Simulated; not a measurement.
# Simulated STM of Fe(110)-(2x1)-In surface alloy

Wanted: filled- and empty-state images of Fe(110)-(2x1)-In surface alloy.

Calculated with an electronic-structure code; plane-wave DFT, PBE, built-in PAW, in the first sound run; inputs show where later runs differ.

**1. The starting structure**

The cell holds 8 atoms: 7 Fe and 1 In. Cell: a = 4.971 Å, b = 2.485 Å, c = 23.548 Å, α = 90.0°, β = 90.0°, γ = 70.5°. Vacuum lies along c.

**2. Relaxing the slab**

The structure is relaxed first, because levels and dipoles at a surface follow the positions of the outer atoms.

input.yaml

```yaml
crystal:
  lattice:
    - [4.9709858177, 0.0, 0.0]
    - [0.8284976363, 2.3433451873, 0.0]
    - [0.0, 0.0, 23.548189386]
  atoms:
    - { symbol: Fe, position: [0.0, 0.0, 0.3609619347], spin: 2.5 }
    - { symbol: Fe, position: [0.5, 0.0, 0.3609619347], spin: 2.5 }
    - { symbol: Fe, position: [0.25, 0.5, 0.447142508], spin: 2.5 }
    - { symbol: Fe, position: [0.75, 0.5, 0.447142508], spin: 2.5 }
    - { symbol: Fe, position: [0.0, 0.0, 0.5333230814], spin: 2.5 }
    - { symbol: Fe, position: [0.5, 0.0, 0.5333230814], spin: 2.5 }
    - { symbol: Fe, position: [0.25, 0.5, 0.6195036547], spin: 2.5 }
    - { symbol: In, position: [0.75, 0.5, 0.6390380653] }
magnetization:
  spin_polarized: true
kpoints:
  mp_grid: { grid: [6, 12, 1] }
hamiltonian:
  xc: pbe
scf:
  occupations: { method: fermi_dirac, width: 0.1 }
  convergence: { dr2_threshold: 1.0e-08 }
efield:
  axis: 3
  dipole_correction: true
  ramp_position: 0.97
  ramp_width: 0.06
relax:
  f_tol: 0.015
  max_steps: 90
  constraints: [{ sites: [0, 1, 2, 3] }]
output:
  write_potential: true
  write_density: true
  volumetric_format: npy
```

Run with:

```bash
> dft run input.yaml --threads 4 --pin off --max-ram 6144MiB --backend cpu --events-out ev --progress --plain --runs-dir out
```

Numbers of over 12 decimals in the logs are rounded to 6 here.

The program printed:

```text
Engine: dft, aarch64-unknown-linux-gnu
Pseudopotentials: kind: paw
Pseudopotential: Fe, paw, valence charge 16, recommended cutoff 420 eV (normal), Fe.paw
Pseudopotential: In, paw, valence charge 13, recommended cutoff 420 eV (normal), In.paw
Functional definition: PBE
  parameter kappa = 0.804
  parameter beta = 0.066725
  exchange = pbe_x(kappa = kappa, mu = beta*pi^2/3)
  correlation = pbe_c(beta = beta)
Crystal: 8 atoms, lattice volume = 274.307 Å³
Basis set: ecut = 420 eV, 5377 PW (Γ), exchange–correlation on 72×36×320 points (8 copies of the dense FFT grid, shifted against one another)
Bands: 86, of which v1, the nominal top of the filled ones, is band 63 counted from 1 (62 counted from 0)
Symmetry: 2 space group operations
k-points: 38 of 72
Non-local potential: Fe, projectors of the file, l = 0: 3, l = 1: 2, l = 2: 3, l = 3: 1
Non-local potential: In, projectors of the file, l = 0: 2, l = 1: 2, l = 2: 2, l = 3: 2
PAW form: soft (Blöchl's): semilocal exchange-correlation on the pseudo side does not see the compensation charge
PAW one-centre angular grid: Fe, 590 points (default); XC on 64 Gauss nodes
PAW one-centre angular grid: In, 590 points (default); XC on 64 Gauss nodes
Initial density: superposition of atomic densities (neutral atoms: chi_scale 0, normalization atom)
Starting moments: Σ|m| = 17.5 μB on 7 of 8 sites
Initial wavefunctions: pseudopotential atomic-orbital guess
Functional: x = pbe(κ = 0.804, μ = 0.219515), c = pbe(β = 0.066725)
SCF iter   1: F=—  HF=-36956.124212 eV  |F-HF|=—  |Δ(HF+E_count)|=         —  Δρ=3.76e-2 (↑1.42e-2 ↓3.76e-2)  dr2=1.69e1  dr2_m=7.96e-1  M=16.799 μB ∫|m|=17.147 μB  β_m=1.00  ethr=3.10e-3  p=-0.000 e·Å  D=-3.04e-6 V/Å  ΔV_dip=0.00 eV  dr2_dipole=2.37e-1  V_vac-E_F(+/−)=7.46/7.46 eV  ⟨swp⟩=10.5  Hψ=34640  notcnv=0  defer=157
Mixer restart at iter 1: flushing history
efield: sawtooth ramp at fractional position 0.9700 (set: `efield.ramp_position`, or a place that a band, a saddle search or an elastic batch's reference lends), width 0.0600; the density the first Hamiltonian is built on has a dipole p = -0.000 e·Å; the dipole correction subtracts the counter field D = -3.04e-6 V/Å, which shifts the + side's vacuum level by +0.00 eV against the − side's; the planar-averaged density in the ramp window peaks in size at 1.2e-5 e/Å³
preconditioner: auto → LDOS  [metal: Δε(μ)=0.005 eV  Ē_g=8.143 eV  σ=0.100 eV  W_gap=0.01  n_scr=46 (ndim 8)  ℏωp=18.6 eV  f_vac=0.569  D(μ)=8.72/eV (n_scr^D=46)]
spin=Collinear: LDOS preconditioning applied to the charge; magnetization (m = ρ↑ − ρ↓) channel mixes plain (no charge-response kernel on spin).
SCF iter   2: F=—  HF=-36954.201431 eV  |F-HF|=—  |Δ(HF+E_count)|=    1.92e0  Δρ=1.21e-2 (↑1.21e-2 ↓8.84e-3)  dr2=2.54e0  dr2_m=1.21e-1  M=16.800 μB ∫|m|=17.537 μB  β_m=0.35  ethr=3.10e-3  p=0.024 e·Å  D=1.60e-2 V/Å  ΔV_dip=-0.38 eV  dr2_dipole=3.57e-2  V_vac-E_F(+/−)=6.07/6.44 eV  ⟨swp⟩=3.0  Hψ=12211  notcnv=0  defer=468
density mixer auto → msr1: a metal under ldos (density of states about μ 2.39 of a free-electron gas's, 46 screened modes)
SCF iter   3: F=—  HF=-36956.126499 eV  |F-HF|=—  |Δ(HF+E_count)|=    1.93e0  Δρ=5.74e-3 (↑5.74e-3 ↓4.27e-3)  dr2=2.50e-1  dr2_m=2.56e-2  M=16.715 μB ∫|m|=17.608 μB  β_m=0.44  ethr=2.03e-3  p=0.043 e·Å  D=2.85e-2 V/Å  ΔV_dip=-0.67 eV  dr2_dipole=7.72e-5  V_vac-E_F(+/−)=5.05/5.72 eV  ⟨swp⟩=3.1  Hψ=9901  notcnv=0  defer=469
SCF iter   4: F=—  HF=-36957.396467 eV  |F-HF|=—  |Δ(HF+E_count)|=         —  Δρ=7.75e-3 (↑7.75e-3 ↓4.99e-3)  dr2=1.35e-1  dr2_m=9.02e-2  M=17.093 μB ∫|m|=18.048 μB  β_m=0.44  ethr=2.00e-4  p=0.053 e·Å  D=3.48e-2 V/Å  ΔV_dip=-0.82 eV  dr2_dipole=4.13e-2  V_vac-E_F(+/−)=4.38/5.20 eV  ⟨swp⟩=3.2  Hψ=12134  notcnv=0  defer=430
SCF iter   5: F=—  HF=-36957.695208 eV  |F-HF|=—  |Δ(HF+E_count)|=   2.99e-1  Δρ=4.22e-3 (↑4.22e-3 ↓3.31e-3)  dr2=4.04e-2  dr2_m=3.19e-2  M=17.108 μB ∫|m|=18.068 μB  β_m=0.72  ethr=1.08e-4  p=0.049 e·Å  D=3.27e-2 V/Å  ΔV_dip=-0.77 eV  dr2_dipole=1.38e-2  V_vac-E_F(+/−)=4.27/5.03 eV  ⟨swp⟩=2.1  Hψ=10342  notcnv=0  defer=441
SCF iter   6: F=—  HF=-36957.810001 eV  |F-HF|=—  |Δ(HF+E_count)|=   1.15e-1  Δρ=1.80e-3 (↑1.80e-3 ↓5.34e-4)  dr2=1.21e-2  dr2_m=2.45e-3  M=17.162 μB ∫|m|=18.135 μB  β_m=0.70  ethr=3.23e-5  p=0.040 e·Å  D=2.65e-2 V/Å  ΔV_dip=-0.62 eV  dr2_dipole=2.73e-3  V_vac-E_F(+/−)=4.21/4.84 eV  ⟨swp⟩=2.7  Hψ=13071  notcnv=0  defer=440
SCF iter   7: F=—  HF=-36957.808047 eV  |F-HF|=—  |Δ(HF+E_count)|=   1.95e-3  Δρ=8.28e-4 (↑8.28e-4 ↓3.78e-4)  dr2=2.92e-3  dr2_m=2.70e-4  M=17.146 μB ∫|m|=18.127 μB  β_m=0.65  ethr=9.66e-6  p=0.036 e·Å  D=2.41e-2 V/Å  ΔV_dip=-0.57 eV  dr2_dipole=1.92e-4  V_vac-E_F(+/−)=4.21/4.78 eV  ⟨swp⟩=2.1  Hψ=12163  notcnv=0  defer=440
SCF iter   8: F=—  HF=-36957.808001 eV  |F-HF|=—  |Δ(HF+E_count)|=   4.61e-5  Δρ=1.90e-4 (↑1.90e-4 ↓1.37e-4)  dr2=2.40e-4  dr2_m=1.79e-5  M=17.148 μB ∫|m|=18.132 μB  β_m=0.66  ethr=2.33e-6  p=0.035 e·Å  D=2.32e-2 V/Å  ΔV_dip=-0.55 eV  dr2_dipole=8.89e-6  V_vac-E_F(+/−)=4.22/4.76 eV  ⟨swp⟩=3.1  Hψ=12103  notcnv=0  defer=438
SCF iter   9: F=—  HF=-36957.808131 eV  |F-HF|=—  |Δ(HF+E_count)|=   1.30e-4  Δρ=7.19e-5 (↑7.19e-5 ↓6.84e-5)  dr2=4.61e-5  dr2_m=4.29e-6  M=17.149 μB ∫|m|=18.135 μB  β_m=0.64  ethr=1.92e-7  p=0.035 e·Å  D=2.30e-2 V/Å  ΔV_dip=-0.54 eV  dr2_dipole=5.81e-7  V_vac-E_F(+/−)=4.22/4.76 eV  ⟨swp⟩=2.3  Hψ=10626  notcnv=0  defer=438
SCF iter  10: F=—  HF=-36957.808152 eV  |F-HF|=—  |Δ(HF+E_count)|=   2.09e-5  Δρ=3.90e-5 (↑3.90e-5 ↓2.62e-5)  dr2=4.64e-6  dr2_m=1.63e-6  M=17.149 μB ∫|m|=18.136 μB  β_m=0.78  ethr=3.69e-8  p=0.034 e·Å  D=2.27e-2 V/Å  ΔV_dip=-0.53 eV  dr2_dipole=7.10e-11  V_vac-E_F(+/−)=4.22/4.75 eV  ⟨swp⟩=2.1  Hψ=9247  notcnv=0  defer=438
SCF iter  11: F=—  HF=-36957.808156 eV  |F-HF|=—  |Δ(HF+E_count)|=   4.83e-6  Δρ=2.01e-5 (↑2.01e-5 ↓1.13e-5)  dr2=3.39e-6  dr2_m=1.24e-7  M=17.150 μB ∫|m|=18.136 μB  β_m=0.67  ethr=3.71e-9  p=0.034 e·Å  D=2.25e-2 V/Å  ΔV_dip=-0.53 eV  dr2_dipole=4.54e-7  V_vac-E_F(+/−)=4.22/4.75 eV  ⟨swp⟩=2.8  Hψ=12105  notcnv=0  defer=440
SCF iter  12: F=—  HF=-36957.808156 eV  |F-HF|=—  |Δ(HF+E_count)|=   4.97e-7  Δρ=9.46e-6 (↑9.46e-6 ↓5.70e-6)  dr2=7.83e-7  dr2_m=3.27e-8  M=17.150 μB ∫|m|=18.136 μB  β_m=0.58  ethr=2.72e-9  p=0.034 e·Å  D=2.25e-2 V/Å  ΔV_dip=-0.53 eV  dr2_dipole=1.36e-7  V_vac-E_F(+/−)=4.22/4.75 eV  ⟨swp⟩=2.0  Hψ=10537  notcnv=0  defer=440
[...]
SCF iter   2: F=—  HF=-36957.913935 eV  |F-HF|=—  |Δ(HF+E_count)|=   1.07e-4  Δρ=1.29e-4 (↑1.27e-4 ↓1.29e-4)  dr2=7.97e-5  dr2_m=7.19e-7  M=17.026 μB ∫|m|=17.979 μB  β_m=0.37  ethr=3.12e-7  p=0.042 e·Å  D=2.77e-2 V/Å  ΔV_dip=-0.65 eV  dr2_dipole=1.12e-6  V_vac-E_F(+/−)=4.09/4.75 eV  ⟨swp⟩=2.2  Hψ=9053  notcnv=0  defer=439
density mixer auto → msr1: a metal under ldos (density of states about μ 2.27 of a free-electron gas's, 46 screened modes)
SCF iter   3: F=—  HF=-36957.913942 eV  |F-HF|=—  |Δ(HF+E_count)|=   6.97e-6  Δρ=7.52e-5 (↑7.52e-5 ↓6.80e-5)  dr2=2.47e-5  dr2_m=2.73e-6  M=17.026 μB ∫|m|=17.979 μB  β_m=0.63  ethr=6.37e-8  p=0.042 e·Å  D=2.76e-2 V/Å  ΔV_dip=-0.65 eV  dr2_dipole=1.57e-6  V_vac-E_F(+/−)=4.10/4.74 eV  ⟨swp⟩=2.0  Hψ=8912  notcnv=0  defer=439
SCF iter   4: F=—  HF=-36957.913961 eV  |F-HF|=—  |Δ(HF+E_count)|=   1.98e-5  Δρ=2.28e-5 (↑2.28e-5 ↓2.02e-5)  dr2=5.15e-6  dr2_m=3.69e-7  M=17.025 μB ∫|m|=17.978 μB  β_m=0.71  ethr=1.98e-8  p=0.041 e·Å  D=2.74e-2 V/Å  ΔV_dip=-0.64 eV  dr2_dipole=9.04e-7  V_vac-E_F(+/−)=4.10/4.74 eV  ⟨swp⟩=2.1  Hψ=9126  notcnv=0  defer=439
SCF iter   5: F=—  HF=-36957.913965 eV  |F-HF|=—  |Δ(HF+E_count)|=   3.49e-6  Δρ=3.88e-5 (↑3.88e-5 ↓1.51e-5)  dr2=4.29e-6  dr2_m=1.02e-6  M=17.026 μB ∫|m|=17.979 μB  β_m=0.57  ethr=4.12e-9  p=0.041 e·Å  D=2.73e-2 V/Å  ΔV_dip=-0.64 eV  dr2_dipole=5.89e-9  V_vac-E_F(+/−)=4.10/4.74 eV  ⟨swp⟩=2.4  Hψ=11327  notcnv=0  defer=439
SCF iter   6: F=—  HF=-36957.913964 eV  |F-HF|=—  |Δ(HF+E_count)|=   9.93e-7  Δρ=1.04e-5 (↑1.04e-5 ↓8.46e-6)  dr2=6.80e-8  dr2_m=1.98e-7  M=17.025 μB ∫|m|=17.978 μB  β_m=0.71  ethr=3.43e-9  p=0.041 e·Å  D=2.73e-2 V/Å  ΔV_dip=-0.64 eV  dr2_dipole=4.89e-9  V_vac-E_F(+/−)=4.10/4.74 eV  ⟨swp⟩=3.1  Hψ=12777  notcnv=0  defer=439
SCF iter   7: F=—  HF=-36957.913964 eV  |F-HF|=—  |Δ(HF+E_count)|=   1.29e-7  Δρ=5.25e-6 (↑5.25e-6 ↓2.44e-6)  dr2=1.06e-7  dr2_m=1.73e-8  M=17.025 μB ∫|m|=17.978 μB  β_m=0.64  ethr=5.44e-11  p=0.041 e·Å  D=2.73e-2 V/Å  ΔV_dip=-0.64 eV  dr2_dipole=1.14e-10  V_vac-E_F(+/−)=4.10/4.75 eV  ⟨swp⟩=2.6  Hψ=12144  notcnv=0  defer=439
SCF iter   8: F=—  HF=-36957.913964 eV  |F-HF|=—  |Δ(HF+E_count)|=   2.62e-9  Δρ=1.08e-6 (↑1.08e-6 ↓9.93e-7)  dr2=1.18e-8  dr2_m=1.16e-9  M=17.025 μB ∫|m|=17.978 μB  β_m=0.62  ethr=5.44e-11  p=0.041 e·Å  D=2.73e-2 V/Å  ΔV_dip=-0.64 eV  dr2_dipole=3.89e-10  V_vac-E_F(+/−)=4.10/4.75 eV  ⟨swp⟩=2.0  Hψ=10997  notcnv=0  defer=439
SCF iter   9: F=—  HF=-36957.913964 eV  |F-HF|=—  |Δ(HF+E_count)|=   1.03e-8  Δρ=7.01e-7 (↑7.01e-7 ↓3.35e-7)  dr2=1.62e-9  dr2_m=4.47e-10  M=17.025 μB ∫|m|=17.978 μB  β_m=0.60  ethr=9.41e-12  p=0.041 e·Å  D=2.73e-2 V/Å  ΔV_dip=-0.64 eV  dr2_dipole=8.27e-12  V_vac-E_F(+/−)=4.10/4.75 eV  ⟨swp⟩=3.2  Hψ=12908  notcnv=0  defer=439
SCF iter  10: F=—  HF=-36957.913964 eV  |F-HF|=—  |Δ(HF+E_count)|=   4.27e-9  Δρ=2.05e-7 (↑2.05e-7 ↓1.72e-7)  dr2=1.46e-9  dr2_m=2.97e-11  M=17.025 μB ∫|m|=17.978 μB  β_m=0.55  ethr=1.30e-12  p=0.041 e·Å  D=2.73e-2 V/Å  ΔV_dip=-0.64 eV  dr2_dipole=5.45e-10  V_vac-E_F(+/−)=4.10/4.75 eV  ⟨swp⟩=2.8  Hψ=11917  notcnv=0  defer=439
SCF iter  11: F=-36957.913964 eV  HF=-36957.913964 eV  |F-HF|=6.25e-9  |Δ(HF+E_count)|=   1.56e-9  Δρ=7.71e-7 (↑2.95e-7 ↓7.71e-7)  dr2=6.01e-9  dr2_m=2.24e-10  M=17.025 μB ∫|m|=17.978 μB  ethr=1.17e-12  p=0.041 e·Å  D=2.73e-2 V/Å  ΔV_dip=-0.64 eV  dr2_dipole=7.89e-10  V_vac-E_F(+/−)=4.10/4.75 eV  ⟨swp⟩=6.1  Hψ=31508  notcnv=0
SCF 5 converged in 11 iterations: F = -36957.913964 eV  dr2 = 6.01e-9
relax step   5: F+E_penalty+E_count = -36957.91396407 eV  Δ(F+E_penalty+E_count) = -5.845e-4 eV  max|allowed force component| = 3.122e-3 eV/Å  Δτ_max = 0.0211 Å  (11 SCF iters, accepted)
NSCF: frozen V_eff on 38 k-points
the band table was solved once a step of the walk had ended and its energy, with any forces and stress, was formed, with the checks that follow a solve (35078 applications of the Hamiltonian). They found nothing against the state; the energy, forces and stress were not computed again (output.eigenvalues in the input reference)
WARN: The output density's exchange-correlation potential varies sharply where the density is thin. Do not read a vacuum level from v_tot or v_xc, or from such a field of the output density. On a cell that repeats whose density bears no net charge and no dipole along the vacuum's axis use v_es (v_loc + v_h of the components); under efield.dipole_correction with no amplitude use v_es + v_field, which holds any externa [...]
SCF converged after 11 iterations
Magnetization: 17.0251 μB (71.0125 up, 53.9875 down)
Absolute magnetization: 17.9842 μB (∫|ρ↑−ρ↓|, with the PAW one-centre terms)
Spin contamination: 0.3829 ħ² per cell (⟨S²⟩ above its minimum at these occupations)
Per-site moments (μB) at R_I (Å): [(2.655075, 1.025266), (2.655075, 1.025266), (2.453692, 1.025266), (2.410647, 1.012124), (2.345572, 0.980472), (2.345572, 0.980472), (2.275444, 0.980472), (-0.030184, 1.025266)]
Free energy (F): -36957.913964 eV
Harris-Foulkes:  -36957.913964 eV  (|F-HF|=6.25e-9)
Internal energy: -36957.663368 eV  (E = F + TS)
E sigma→0 (E₀):  -36957.788666 eV
Entropy (-TS):   -0.250596 eV (-31.325 meV/atom)
Fermi energy:    3.686404 eV
Dipole field:    D = 0.027377 V/Å  (p = 0.041502 e·Å, saw-weighted, corrected)
Work function:   Φ+ = 4.1007 eV   Φ− = 4.7455 eV
Levels:          The Fermi level and band energies are counted from a zero that moves with the ramp; work functions are not
--- Per-component energies (eV) ---
  E_band       = -3247.184935
  E_kinetic    = 2689.910182
  E_local      = -222146.660153  (includes V_loc(G=0)·N_el)
  E_nonlocal   = 1912.016368
  E_hartree    = 108931.147812
  E_xc         = -1035.287278
  E_vxc        = -1154.672490  (∫ρ·V_xc dr)
  E_paw        = -13728.341060  (= ΣΔE_a)
  E_vpaw       = -2410.984886  (= ΣTr[D̂ρ^β])
  E_aug_tail   = 0.005810  (compensation charges beyond the density's cutoff)
  E_efield     = 0.000568  (sawtooth field / dipole correction)
  E_vefield    = 0.916025  (∫n·V_field dr)
  E_ewald      = 86419.544382
  E_smearing   = -0.250596  (= −TS)
  E_closure    = 0.000000  (closes the sum)
  Σ components = -36957.913964   (vs F -36957.913964, Δ=0.00e0)
--- Forces (eV/Å), atoms counted from 1 ---
  atom   1  Fe    -0.01499791    -0.00266355     0.22643484
  atom   2  Fe     0.01499791     0.00266355     0.22643484
  atom   3  Fe    -0.00000000    -0.00000000    -0.19512569
  atom   4  Fe    -0.00000000     0.00000000    -0.25676650
  atom   5  Fe    -0.00235891    -0.00128993     0.00058615
  atom   6  Fe     0.00235891     0.00128993     0.00058615
  atom   7  Fe    -0.00000000     0.00000000    -0.00312223
  atom   8  In     0.00000000     0.00000000     0.00094781
  max |Σ_I F_I| component: 2.46e-5 eV/Å
--- Band table (eV; the first three rows and the last of 76) ---
  k-point 0 ↑: bands = [... 59 lower, 2.4532, 2.5060, 2.5162, 2.5411, 2.5438, 2.5859, 2.6500, 2.7547, ... 19 higher]
  k-point 1 ↑: bands = [... 59 lower, 2.3625, 2.3897, 2.4401, 2.5020, 2.5130, 2.5435, 2.6143, 2.6238, ... 19 higher]
  k-point 2 ↑: bands = [... 59 lower, 2.2550, 2.2926, 2.3942, 2.4747, 2.5002, 2.5484, 2.5803, 2.6640, ... 19 higher]
  k-point 37 ↓: bands = [... 59 lower, 4.9180, 4.9975, 5.1395, 5.2298, 5.3554, 5.6636, 5.7051, 5.9208, ... 19 higher]
--- Relaxed structure (5 steps of the walk, 5 accepted, 0 SCFs on fresh bases) ---
  F+E_penalty+E_count = -36957.91396407 eV   max|allowed force component| = 3.122e-3 eV/Å
  atoms:
    - { symbol: Fe, position: [0.0, 0.0, 0.360962] }
    - { symbol: Fe, position: [0.5, 0.0, 0.360962] }
    - { symbol: Fe, position: [0.25, 0.500000, 0.447142508] }
    - { symbol: Fe, position: [0.75, 0.500000, 0.447142508] }
    - { symbol: Fe, position: [-0.00386194, 0.018426, 0.532782] }
    - { symbol: Fe, position: [0.503862, -0.018426, 0.532782] }
    - { symbol: Fe, position: [0.25, 0.500000, 0.612011] }
    - { symbol: In, position: [0.75, 0.500000, 0.644641] }
```

Run time: 6.3 min. Hardware: 4 threads of Arm Neoverse V1, shared host; peak memory 1.6 GiB; 25 min of CPU time.

The steps of the relaxation:

```csv
step,energy less that of the first step (eV),largest force component (eV/Å)
1,0.0000,0.8721
2,-0.0748,0.5352
3,-0.1003,0.2431
4,-0.1052,0.0493
5,-0.1058,0.0031
```

Forces are held to the 2 operations that the run works with; a distortion that breaks them can't arise in this run.

The atoms that moved most (Å):

```csv
atom,dx,dy,dz,length
Fe7,0.000,0.000,-0.176,0.176
In8,0.000,0.000,0.132,0.132
Fe6,0.004,-0.043,-0.013,0.045
Fe5,-0.004,0.043,-0.013,0.045
```

This step gave:

| Item | Value |
| --- | --- |
| energy at zero smearing | -36957.7887 eV |
| total moment | 17.03 μB |
| site moments | 2.655, 2.655, 2.454, 2.411, 2.346, 2.346, 2.275, -0.03018 μB |
| work function, upper face | 4.101 eV |
| work function, lower face | 4.745 eV |
| dipole along the normal | 0.04150 e·Å |
| step between the vacuum levels | -0.6447 eV |

Site moment by atom:

```csv
atom,site moment (μB)
Fe1,2.66
Fe2,2.66
Fe3,2.45
Fe4,2.41
Fe5,2.35
Fe6,2.35
Fe7,2.28
In8,-0.03
```

The relaxation took 5 steps and lowered the energy by 0.11 eV; the largest force on the free atoms ends at 0.0031 eV/Å.

The work function of the upper face is 4.10 eV.

(Part 1 of 3 ends here.)

[Logs are printed without paths, hosts, clocks, repeated set-up lines and the standing remarks that a program may print on its own settings, such as how far it seeks lower states.]

[Hosts, paths, dates, database ids (printed as entryN), source tags and the programs' standing remarks are cut or masked in the printed files.]
